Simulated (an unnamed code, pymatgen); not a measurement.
# An unknown phase: cell and symmetry from its lines

The list is the powder pattern of one crystalline phase, taken with neutrons of λ = 1 Å. It contains Cr and Ti.

Simulated with pymatgen: kinematic powder neutron diffraction, constant wavelength, bound coherent scattering lengths of natural elements, Lorentz factor 1/(sin² θ cos θ), nuclear scattering alone; isotropic B of 1.19 Å² (Cr) and 1.49 Å² (Ti). Listed are the 25 strongest lines between 0° and 50°.

2θ in degrees (relative intensity): 13.784 (55), 15.504 (100), 20.847 (41), 24.140 (34), 25.040 (20), 27.773 (14), 27.902 (57), 27.964 (14), 28.725 (34), 31.302 (19), 35.137 (26), 37.122 (24), 37.738 (23), 39.821 (12), 39.920 (6.6), 40.520 (31), 42.427 (9.4), 43.067 (21), 43.106 (10), 47.232 (7.3), 47.705 (8.8), 49.205 (14), 49.327 (7.5), 49.441 (16), 49.445 (8.0)

**Task.** Index the lines, give the cell and say what the absences tell of the space group.

The lines index on orthorhombic axes, where 1/d² = h²/a² + k²/b² + l²/c². Least squares over the listed lines gives 1/a² = 0.116530, 1/b² = 0.058379 and 1/c² = 0.014400 Å⁻².

```
2θ (°)  1/d² obs  hkl  1/d² calc
13.784   0.05760  002    0.05760
15.504   0.07278  011    0.07278
20.847   0.13093  101    0.13093
24.140   0.17490  110    0.17491
25.040   0.18797  013    0.18797
27.773   0.23040  004    0.23039
27.902   0.23250  112    0.23251
27.964   0.23352  020    0.23352
28.725   0.24613  103    0.24613
31.302   0.29112  022    0.29111
35.137   0.36444  121    0.36445
37.122   0.40530  114    0.40530
37.738   0.41836  015    0.41837
39.821   0.46390  024    0.46391
39.920   0.46612  200    0.46612
40.520   0.47964  123    0.47964
42.427   0.52372  202    0.52372
43.067   0.53889  211    0.53890
```

(The table shows the first 18 lines; the rest index alike.) Cell: a = 2.9294 Å, b = 4.1388 Å, c = 8.3335 Å; volume 101.0 Å³. The axes may be named in another order, which changes the symbols below.

All indices obey h+k+l=2n, so the lattice is body-centred (I). The space group sets no further condition on zones or rows. Absences alone leave I222, I2_12_12_1, I2mm, Im2m, Imm2 and Immm; intensities must choose among them.

The lines alone don't give the cell's content. In the model, 2 formula units of TiCr3 fill the cell, 12.6 Å³ a site, density 6.70 g/cm³.

The pattern was computed from this structure, TiCr3, Immm (no. 71):

```
site  atom    x    y       z
  2b    Cr  1/2    0       0
  4i    Cr  1/2  1/2  0.7392
  2d    Ti    0  1/2       0
```

A made-up structure: cell and coordinates come from a PBE relaxation of a made-up starting structure.

Measured cost of the runs behind these results (TiCr3), all on 4 threads of AMD EPYC 7R13 (Zen 3), shared host:

| program | run | level | atoms | k-mesh | cutoff | wall time |
| --- | --- | --- | --- | --- | --- | --- |
| pymatgen | neutron powder pattern | – | – | – | – | 1.6 s |
| unnamed code | cell relaxation | PBE, spin-polarised | 4 | 11×11×11 | 420 eV | 1.9 min |

[Logs are printed without paths, hosts, clocks, repeated set-up lines and the standing remarks that a program may print on its own settings, such as how far it seeks lower states.]

[A formula made up here can match a known compound.]
